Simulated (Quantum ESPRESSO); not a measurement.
# Band extrema and thermoelectric coefficients of Sr2SeO (invented, started as alpha-NaFeO2), part 4 of 7

How do electrons and holes move in Sr2SeO (invented, started as alpha-NaFeO2)? Find the band edges, their curvature and the transport coefficients against doping.

Quantum ESPRESSO 7.5; DFT PBEsol, scalar-relativistic, plane waves, GBRV ultrasoft pseudopotentials.

So far, gap on the ground-state mesh (eV): step 2 (a first look on a coarse mesh) 1.99; step 3 (relaxation) 1.81. The relaxed cell has a = 3.965, c = 19.930 Å (conventional setting).

**5. Band mesh and path**

A mesh of 12×12×12 points at fixed density shows where the extrema lie and feeds the interpolation.

Contents of nscf.in:

```
 &control
  verbosity = 'high'
    calculation='nscf',
    prefix='x',
    outdir='./tmp',
    pseudo_dir='./pseudo',
 /
 &system
  nbnd = 26
    ibrav=0,
    nat=4,
    ntyp=3,
    ecutwfc=45.0,
    ecutrho=270.0,
    occupations='fixed',
 /
 &electrons
  diago_full_acc = .true.
  diago_thr_init = 1.0d-9
    conv_thr=1.0d-12,
    mixing_beta=0.7,
    electron_maxstep=100,
 /
ATOMIC_SPECIES
 O      15.9990  O.upf
 Se     78.9710  Se.upf
 Sr     87.6200  Sr.upf
CELL_PARAMETERS angstrom
     1.982431184    1.144557177    6.643391645
    -1.982431184    1.144557177    6.643391645
     0.000000000   -2.289114355    6.643391645
ATOMIC_POSITIONS crystal
 O      0.000000000   0.000000000   0.000000000
 Se     0.500000000   0.500000000   0.500000000
 Sr     0.263458745   0.263458745   0.263458745
 Sr     0.736541255   0.736541255   0.736541255
K_POINTS automatic
 12 12 12 0 0 0
```

Launch:

```sh
OMP_NUM_THREADS=1 mpirun -n 4 pw.x -nk 4 -in nscf.in > nscf.out
```

The log of the run:

```text
[banner, memory and clock lines left out]
Program PWSCF v.7.5

     Atomic positions and unit cell read from directory:
     ./tmp/x.save/

     Message from routine setup:
     using ibrav=0 with symmetry is DISCOURAGED, use correct ibrav instead

     G-vector sticks info

     bravais-lattice index     =            0
     lattice parameter (alat)  =      13.2786  a.u.
     unit-cell volume          =     610.3421 (a.u.)^3
     number of atoms/cell      =            4
     number of atomic types    =            3
     number of electrons       =        32.00
     number of Kohn-Sham states=           26
     kinetic-energy cutoff     =      45.0000  Ry
     charge density cutoff     =     270.0000  Ry
     Exchange-correlation= SLA  PW   PSX  PSC
                           (   1   4  10   8   0   0   0)

     celldm(1)=  13.278563  celldm(2)=   0.000000  celldm(3)=   0.000000
     celldm(4)=   0.000000  celldm(5)=   0.000000  celldm(6)=   0.000000

     crystal axes: (cart. coord. in units of alat)
               a(1) = (   0.282128   0.162887   0.945448 )
               a(2) = (  -0.282128   0.162887   0.945448 )
               a(3) = (   0.000000  -0.325773   0.945448 )

     reciprocal axes: (cart. coord. in units 2 pi/alat)
               b(1) = (  1.772246  1.023207  0.352567 )
               b(2) = ( -1.772246  1.023207  0.352567 )
               b(3) = (  0.000000 -2.046414  0.352567 )

     PseudoPot. # 1 for O  read from file:
     ./pseudo/O.upf
     Pseudo is Ultrasoft + core correction, Zval =  6.0
     Using radial grid of  737 points,  5 beta functions with:
                l(1) =   0
                l(2) =   0
                l(3) =   1
                l(4) =   1
                l(5) =   2
     Q(r) pseudized with  8 coefficients,  rinner =    0.900   0.900   0.900
                                                       0.900   0.900

     PseudoPot. # 2 for Se read from file:
     ./pseudo/Se.upf
     Pseudo is Ultrasoft + core correction, Zval =  6.0
     Using radial grid of  877 points,  6 beta functions with:
                l(1) =   0
                l(2) =   0
                l(3) =   1
                l(4) =   1
                l(5) =   2
                l(6) =   2
     Q(r) pseudized with  8 coefficients,  rinner =    1.300   1.300   1.300
                                                       1.300   1.300

     PseudoPot. # 3 for Sr read from file:
     ./pseudo/Sr.upf
     Pseudo is Ultrasoft + core correction, Zval = 10.0
     Using radial grid of  883 points,  6 beta functions with:
                l(1) =   0
                l(2) =   0
                l(3) =   1
                l(4) =   1
                l(5) =   2
                l(6) =   2
     Q(r) pseudized with  6 coefficients,  rinner =    1.400   1.400   1.400
                                                       1.400   1.400

     atomic species   valence    mass     pseudopotential
     O                 6.00    15.99900     O ( 1.00)
     Se                6.00    78.97100     Se( 1.00)
     Sr               10.00    87.62000     Sr( 1.00)

     12 Sym. Ops., with inversion, found

   Cartesian axes

     site n.     atom                  positions (alat units)
         1        O      tau(   1) = (   0.0000000   0.0000000   0.0000000  )
         2        Se     tau(   2) = (   0.0000000  -0.0000000   1.4181720  )
         3        Sr     tau(   3) = (   0.0000000  -0.0000000   0.7472596  )
         4        Sr     tau(   4) = (   0.0000000  -0.0000000   2.0890843  )

   Crystallographic axes

     site n.     atom                  positions (cryst. coord.)
         1        O      tau(   1) = (  0.0000000  0.0000000  0.0000000  )
         2        Se     tau(   2) = (  0.5000000  0.5000000  0.5000000  )
         3        Sr     tau(   3) = (  0.2634587  0.2634587  0.2634587  )
         4        Sr     tau(   4) = (  0.7365413  0.7365413  0.7365413  )

     number of k points=   189
                       cart. coord. in units 2pi/alat
        k(    1) = (   0.0000000   0.0000000   0.0000000), wk =   0.0011574
        k(    2) = (   0.0000000  -0.1705345   0.0293805), wk =   0.0069444
        k(    3) = (   0.0000000  -0.3410690   0.0587611), wk =   0.0069444
        k(    4) = (   0.0000000  -0.5116035   0.0881416), wk =   0.0069444
        k(    5) = (   0.0000000  -0.6821380   0.1175222), wk =   0.0069444
        k(    6) = (   0.0000000  -0.8526725   0.1469027), wk =   0.0069444
        [...]

                       cryst. coord.
        k(    1) = (   0.0000000   0.0000000   0.0000000), wk =   0.0011574
        k(    2) = (   0.0000000   0.0000000   0.0833333), wk =   0.0069444
        k(    3) = (   0.0000000   0.0000000   0.1666667), wk =   0.0069444
        k(    4) = (   0.0000000   0.0000000   0.2500000), wk =   0.0069444
        k(    5) = (   0.0000000   0.0000000   0.3333333), wk =   0.0069444
        k(    6) = (   0.0000000   0.0000000   0.4166667), wk =   0.0069444
        [...]

     Dense  grid:    45689 G-vectors     FFT dimensions: (  72,  72,  72)

     Smooth grid:    24773 G-vectors     FFT dimensions: (  60,  60,  60)

     Dynamical RAM for                 wfc:       1.23 MB

     Dynamical RAM for     wfc (w. buffer):       1.23 MB

     Dynamical RAM for           str. fact:       2.09 MB

     Dynamical RAM for           local pot:       0.00 MB

     Dynamical RAM for          nlocal pot:       3.18 MB

     Dynamical RAM for                qrad:       3.96 MB

     Dynamical RAM for          rho,v,vnew:      10.63 MB

     Dynamical RAM for           G-vectors:       2.80 MB

     Dynamical RAM for          h,s,v(r/c):       0.12 MB

     Dynamical RAM for          <psi|beta>:       0.03 MB

     Dynamical RAM for                 psi:       2.47 MB

     Dynamical RAM for                hpsi:       2.47 MB

     Dynamical RAM for                spsi:       2.47 MB

     Dynamical RAM for      wfcinit/wfcrot:       2.48 MB

     Dynamical RAM for           addusdens:      33.29 MB

     Check: negative core charge=   -0.000001

     The potential is recalculated from file :
     ./tmp/x.save/charge-density

     negative rho (up, down):  1.318E-01 0.000E+00
     Starting wfcs are   34 randomized atomic wfcs

     Band Structure Calculation
     Davidson diagonalization with overlap

     Computing kpt #:     1  of    48 on this pool

     Computing kpt #:     2  of    48 on this pool

     Computing kpt #:     3  of    48 on this pool

     Computing kpt #:     4  of    48 on this pool

     Computing kpt #:     5  of    48 on this pool

     Computing kpt #:     6  of    48 on this pool

     Computing kpt #:     7  of    48 on this pool

     Computing kpt #:     8  of    48 on this pool

     Computing kpt #:     9  of    48 on this pool

     Computing kpt #:    10  of    48 on this pool

     Computing kpt #:    11  of    48 on this pool

     Computing kpt #:    12  of    48 on this pool

     Computing kpt #:    13  of    48 on this pool

     Computing kpt #:    14  of    48 on this pool

     Computing kpt #:    15  of    48 on this pool

     Computing kpt #:    16  of    48 on this pool

[...]
Computing kpt #:    41  of    48 on this pool

     Computing kpt #:    42  of    48 on this pool

     Computing kpt #:    43  of    48 on this pool

     Computing kpt #:    44  of    48 on this pool

     Computing kpt #:    45  of    48 on this pool

     Computing kpt #:    46  of    48 on this pool

     Computing kpt #:    47  of    48 on this pool

     Computing kpt #:    48  of    48 on this pool

     ethr =  1.00E-09,  avg # of iterations = 40.2

     End of band structure calculation

          k = 0.0000 0.0000 0.0000 (  3057 PWs)   bands (ev):

   -26.1909 -26.1146  -9.4008  -8.1253  -8.1253  -8.0685  -8.0470  -8.0470
    -7.5693  -3.5981   4.4007   5.5095   5.5095   6.7953   7.6591   7.6591
     9.9214  11.8139  11.8139  11.8175  12.6276  13.2504  13.2504  13.7750
    14.4667  14.4667

          k = 0.0000-0.1705 0.0294 (  3079 PWs)   bands (ev):

   -26.1876 -26.1137  -9.3877  -8.1766  -8.1438  -8.1352  -8.0559  -8.0498
    -7.4826  -3.5836   4.4923   5.5142   5.5260   6.7112   7.3191   7.5922
    10.1498  11.6244  11.9926  12.0798  12.6609  13.3192  13.4800  13.4965
    14.4312  14.7478

          k = 0.0000-0.3411 0.0588 (  3099 PWs)   bands (ev):

   -26.1782 -26.1115  -9.3610  -8.3303  -8.2449  -8.1608  -8.0585  -8.0544
    -7.3569  -3.5367   4.7160   5.5127   5.5683   6.4570   6.7471   7.4296
    10.5866  11.2775  12.4806  12.5383  12.5718  13.3326  13.4872  14.1073
    14.4364  14.8840

          k = 0.0000-0.5116 0.0881 (  3095 PWs)   bands (ev):

   -26.1647 -26.1091  -9.3525  -8.4367  -8.3447  -8.1935  -8.0724  -8.0723
    -7.2848  -3.4603   4.9322   5.4693   5.6191   6.0666   6.4282   7.2427
    10.8796  11.1262  12.2474  12.8618  13.1458  13.5914  13.6963  14.5041
    14.6645  15.3032

     [... levels at further points cut ...]
          k = 0.0000 0.0000-0.5288 (  3092 PWs)   bands (ev):

   -26.1852 -26.1205  -9.3100  -8.3331  -8.1231  -8.1231  -8.0494  -8.0494
    -7.4015  -3.5751   5.2380   5.3167   5.6029   5.6029   7.4311   7.4311
    10.8667  11.8605  12.4982  12.4982  12.8360  13.1143  13.1143  13.2114
    14.1708  14.1708

     highest occupied, lowest unoccupied level (ev):     7.6591    9.4312

     XML data file, pseudopotentials, collected wavefunctions
```

Elapsed: 2 min, on 4 MPI ranks of Arm Neoverse V2, shared host; peak memory 0.11 GiB.

Numbers from this step:

* gap on the band mesh: 1.772 eV

[end of part 4 of 7]

[Launcher and loader lines and one remark on files are left out of these logs.]

[Logs are printed without paths, hosts, clocks, repeated set-up lines and the standing remarks that a program may print on its own settings, such as how far it seeks lower states.]

[Hosts, paths, dates, database ids (printed as entryN), source tags and the programs' standing remarks are cut or masked in the printed files.]
